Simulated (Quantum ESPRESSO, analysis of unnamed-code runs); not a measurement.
## BN (F-43m):V_N, the line between charges +2/+1 (Quantum ESPRESSO)

How strongly does a change of charge (+2/+1) at V_N couple to the lattice of BN (F-43m)? Model: a cell of 64 host atoms with 1 N taken out.

Main program and level: Quantum ESPRESSO 7.5; Quantum ESPRESSO plane-wave DFT, PBE, GBRV 1.5 PBE potentials; two charge states of a defect supercell and the line between their minima.

Report form: the programs' logs are mostly left out.

### 1. Starting point

The cell holds 63 atoms: 32 B and 31 N. Cell: a = 7.249 Å, b = 7.249 Å, c = 7.249 Å, α = 90.0°, β = 90.0°, γ = 90.0°. It derives from BN. Nearest the centre at fractional (0.375, 0.375, 0.375): B33 at 1.54 Å, B56 at 1.54 Å, B11 at 1.57 Å, B18 at 1.57 Å, N45 at 2.55 Å, N7 at 2.56 Å, N5 at 2.56 Å, N36 at 2.56 Å. The cell carries charge +2.

The host's cell was relaxed beforehand at this level; the supercell's shortest repeat is 7.2 Å, and it is sampled at the zone centre.

### 2. Relaxation at charge +2

Each charge is relaxed from slightly displaced atoms, without symmetry and at a held total moment; a net charge is offset by a uniform background.

Input file pw.in:

```
&CONTROL
  calculation = 'relax'
  prefix = 'pwscf'
  outdir = './tmp'
  pseudo_dir = './pseudo'
  tprnfor = .true.
  disk_io = 'low'
  nstep = 90
  forc_conv_thr = 0.00047
  etot_conv_thr = 0.0001
/
&SYSTEM
  ibrav = 0
  nat = 63
  ntyp = 2
  ecutwfc = 45
  ecutrho = 360
  nbnd = 133
  occupations = 'smearing'
  smearing = 'fd'
  degauss = 0.00073499
  nspin = 2
  starting_magnetization(1) = 0.1667
  starting_magnetization(2) = 0.1
  tot_magnetization = 1
  tot_charge = 2
  nosym = .true.
/
&ELECTRONS
  conv_thr = 6d-08
  electron_maxstep = 100
  mixing_beta = 0.3
/
&IONS
  ion_dynamics = 'bfgs'
/
ATOMIC_SPECIES
B     10.8100 b_pbe_v1.4.uspp.F.UPF
N     14.0070 n_pbe_v1.2.uspp.F.UPF
CELL_PARAMETERS angstrom
   7.2487577821    0.0000000000    0.0000000000
   0.0000000000    0.0000000000   -7.2487577821
   0.0000000000    7.2487577821    0.0000000000
ATOMIC_POSITIONS crystal
B      0.0000025456    0.0005672790    0.0006182001
B     -0.0018429196    0.2520520341    0.2490591406
B      0.2501244564    0.0010185328    0.2527733343
B      0.2487160388    0.2492614865    0.0010136400
N      0.1252181358    0.1250605314    0.3730745638
N      0.1264388049    0.3759469535    0.1222183899
N      0.3710657616    0.1288111393    0.1223315337
B     -0.0004864788   -0.0005613328    0.4973772476
[... 51 atom lines left out ...]
N      0.6239506381    0.6250699232    0.8756035800
N      0.6240871294    0.8736961574    0.6239488662
N      0.8743753393    0.6249540165    0.6246866146
N      0.8774345723    0.8742082776    0.8764081950
K_POINTS gamma
```

Run with:

```console
$ OMP_NUM_THREADS=1 mpirun -n 4 pw.x -in pw.in > pw.out
```

Elapsed: 3.5 min, on 4 MPI ranks of Arm Neoverse V2, shared host; peak memory 0.65 GiB; 14 min of CPU time.

The steps of the relaxation:

```
step  energy less that of the first step (eV)
   0                                   0.0000
   1                                  -1.0391
   2                                  -1.1942
   3                                  -1.2639
   4                                  -1.2928
   5                                  -1.3440
   6                                  -1.4895
   7                                  -1.6224
   8                                  -1.8352
   9                                  -1.9428
  10                                  -2.0234
  11                                  -2.0583
  12                                  -2.0704
  13                                  -2.0744
  14                                  -2.0757
  15                                  -2.0762
  16                                  -2.0764
  17                                  -2.0765
```

The atoms that moved most (Å):

```
atom      dx      dy      dz  length
 B33   0.158  -0.150   0.168   0.275
 B56   0.148   0.170  -0.156   0.274
 B11  -0.126   0.150   0.157   0.251
 B18  -0.131  -0.146  -0.154   0.249
  B9  -0.022   0.017   0.052   0.059
 B35   0.008  -0.050   0.027   0.057
 B59   0.027   0.033  -0.036   0.056
 B17  -0.011  -0.047  -0.028   0.055
```

Levels next to the filling edge at the end (bands from 1, the run's own zero):

```
spin  band  energy (eV)  filled by count
  up   121        8.984              yes
  up   122       10.496              yes
  up   123       10.496              yes
  up   124       10.496              yes
  up   125       11.203              yes
  up   126       15.356               no
  up   127       15.356               no
  up   128       15.359               no
  up   129       15.520               no
  up   130       15.520               no
down   120        8.997              yes
down   121        8.997              yes
down   122       10.519              yes
down   123       10.519              yes
down   124       10.519              yes
down   125       12.041               no
down   126       15.542               no
down   127       15.542               no
down   128       15.744               no
down   129       15.952               no
```

From the first step to the last the energy fell by 2.076 eV, and the largest move was 0.28 Å (B33 and 1 other atom alike).

### 3. Relaxation at charge +1

The state with one electron more starts from the ideal cell with other random displacements.

Input file pw.in:

```
&CONTROL
  calculation = 'relax'
  prefix = 'pwscf'
  outdir = './tmp'
  pseudo_dir = './pseudo'
  tprnfor = .true.
  disk_io = 'low'
  nstep = 90
  forc_conv_thr = 0.00047
  etot_conv_thr = 0.0001
/
&SYSTEM
  ibrav = 0
  nat = 63
  ntyp = 2
  ecutwfc = 45
  ecutrho = 360
  nbnd = 133
  occupations = 'smearing'
  smearing = 'fd'
  degauss = 0.00073499
  tot_charge = 1
  nosym = .true.
/
&ELECTRONS
  conv_thr = 6d-08
  electron_maxstep = 100
  mixing_beta = 0.5
/
&IONS
  ion_dynamics = 'bfgs'
/
ATOMIC_SPECIES
B     10.8100 b_pbe_v1.4.uspp.F.UPF
N     14.0070 n_pbe_v1.2.uspp.F.UPF
CELL_PARAMETERS angstrom
   7.2487577821    0.0000000000    0.0000000000
   0.0000000000    0.0000000000   -7.2487577821
   0.0000000000    7.2487577821    0.0000000000
ATOMIC_POSITIONS crystal
B     -0.0011662096   -0.0019648813   -0.0028597356
B      0.0019998885    0.2488786689    0.2497088293
[... 3 atom lines left out ...]
N      0.1288882696    0.3773697376    0.1280717928
[... 4 atom lines left out ...]
B      0.2468680956    0.2520107763    0.4996551378
[... 6 atom lines left out ...]
B      0.2490477117    0.5001706742    0.2515379130
[... 11 atom lines left out ...]
N      0.3757836020    0.6244818464    0.6195917089
[... 2 atom lines left out ...]
B      0.5006920366    0.2468360717    0.2499885049
[... 22 atom lines left out ...]
B      0.5004437739    0.5006182582    0.5006140488
[... 6 atom lines left out ...]
N      0.8796719671    0.8766126442    0.8754488986
K_POINTS gamma
```

The job ended after 46 s (4 MPI ranks; peak memory 0.47 GiB; 3 min of CPU time).

The steps of the relaxation:

```csv
step,energy less that of the first step (eV)
0,0.0000
1,-0.9980
2,-1.1231
3,-1.1805
4,-1.1951
5,-1.1989
6,-1.1996
7,-1.1998
```

The atoms that moved most (Å):

```csv
atom,dx,dy,dz,length
B18,-0.057,-0.079,-0.064,0.117
B11,-0.043,0.067,0.081,0.113
B56,0.063,0.059,-0.062,0.106
B33,0.061,-0.067,0.042,0.100
N21,0.031,0.047,0.005,0.057
B16,-0.035,0.013,-0.022,0.043
N52,-0.039,0.000,0.019,0.043
N45,-0.019,-0.036,0.004,0.040
```

Levels next to the filling edge at the end (bands from 1, the run's own zero):

```
spin  band  energy (eV)  filled by count
both   121        8.921              yes
both   122       10.535              yes
both   123       10.535              yes
both   124       10.535              yes
both   125       10.763              yes
both   126       15.441               no
both   127       15.441               no
both   128       15.602               no
both   129       15.606               no
both   130       15.606               no
```

From the first step to the last the energy fell by 1.200 eV, and the largest move was 0.12 Å (B18).

### 4. Single points along the line

The straight line between the two minima reduces the change of structure to one coordinate; points past both ends test how harmonic the wells are.

R(λ) = R₀ + λ (R₁ − R₀), centre of mass held: λ = 0 is the minimum of charge +1, λ = 1 that of charge +2. One of the runs, charge +2 at λ = 0:

Input file pw.in:

```
&CONTROL
  calculation = 'scf'
  prefix = 'pwscf'
  outdir = './tmp'
  pseudo_dir = './pseudo'
  tprnfor = .true.
  disk_io = 'low'
/
&SYSTEM
  ibrav = 0
  nat = 63
  ntyp = 2
  ecutwfc = 45
  ecutrho = 360
  nbnd = 133
  occupations = 'smearing'
  smearing = 'fd'
  degauss = 0.00073499
  nspin = 2
  starting_magnetization(1) = 0.1667
  starting_magnetization(2) = 0.1
  tot_magnetization = 1
  tot_charge = 2
  nosym = .true.
/
&ELECTRONS
  conv_thr = 6d-08
  electron_maxstep = 100
  mixing_beta = 0.3
  startingpot = 'file'
  startingwfc = 'file'
/
ATOMIC_SPECIES
B     10.8100 b_pbe_v1.4.uspp.F.UPF
N     14.0070 n_pbe_v1.2.uspp.F.UPF
CELL_PARAMETERS angstrom
   7.2487577821    0.0000000000    0.0000000000
   0.0000000000    0.0000000000   -7.2487577821
   0.0000000000    7.2487577821    0.0000000000
ATOMIC_POSITIONS crystal
B      0.0000279100    0.0000120745   -0.0003094495
B     -0.0000677156    0.2505360947    0.2502531820
[... 8 atom lines left out ...]
B      0.2408843252    0.2408698463    0.5088388853
[... 1 atom line left out ...]
N      0.1265330585    0.3750513804    0.6232254280
[... 4 atom lines left out ...]
B      0.2411434759    0.5090442264    0.2406963169
[... 11 atom lines left out ...]
N      0.3750764024    0.6235615403    0.6231578222
[... 2 atom lines left out ...]
B      0.5090739850    0.2410412231    0.2407300612
[... 22 atom lines left out ...]
B      0.5092003751    0.5091175939    0.5087250278
[... 6 atom lines left out ...]
N      0.8750584847    0.8750185218    0.8746839710
K_POINTS gamma
```

It took 23 s on 4 MPI ranks; peak memory 0.55 GiB; 93 s of CPU time.

Energies over each state's relaxed minimum (eV):

| λ | Q (amu½ Å) | charge +2 | charge +1 |
| --- | --- | --- | --- |
| -0.4 | -0.365 | 0.9238 * | 0.1040 |
| 0 | 0.000 | 0.7120 | 0.0000 |
| 0.5 | 0.456 | 0.1739 | 0.1525 |
| 1 | 0.912 | 0.0000 | 0.5728 |
| 1.4 | 1.276 | 0.1040 | 1.0613 |

A star marks a point with partly filled levels or a much changed spin density, which may lie on another state.

The 8 points took 1.7 min together.

### 5. Configuration-coordinate diagram

Each curve is fitted by a parabola E = ½ Ω² Q² through its minimum; S = relaxation energy / ħΩ. Starred points are left out of the fits.

ΔQ = 0.912 amu½ Å, ΔR = 0.277 Å, modal mass 10.8 amu.

```
    state  ħΩ (meV)  relaxation energy (eV)     S  largest miss (meV)
charge +2      84.5                   0.712  8.43                 9.6
charge +1      74.3                   0.573  7.70                23.5
```

### 6. Outcome

```
ΔQ                                 : 0.91 amu½ Å
relaxation energy of charge plus 2 : 0.71 eV
relaxation energy of charge plus 1 : 0.57 eV
Huang–Rhys factor of charge plus 1 : 7.7
```

In words: The change of charge moves the atoms by ΔQ = 0.91 amu½ Å, and the cell's lattice takes up 0.71 eV (charge +2) and 0.57 eV (charge +1). From the minimum of charge +1 to that of charge +2 the largest moves are 0.13 to 0.14 Å, by 4 B atoms, 1.7 Å from the defect's centre. These are differences at fixed charge from uncorrected cell energies; ions beyond the cell can't answer, so in an ionic host they are too small. No level is placed here, since that needs the host's edges and a correction. The runs told in this session's steps took 5.9 min of wall time together, on 4 MPI ranks. Limits: one start from small random displacements, which can miss a deeper distorted minimum; one cell of 63 atoms at the zone centre, images 7.2 Å apart; that one point can miss the host's band edges, so a level near an edge may be bound by the sampling alone; PBE makes the gap too small and tends to spread out bound carriers.

[Logs are printed without paths, hosts, clocks, repeated set-up lines and the standing remarks that a program may print on its own settings, such as how far it seeks lower states.]

[Hosts, paths, dates, database ids (printed as entryN), source tags and the programs' standing remarks are cut or masked in the printed files.]
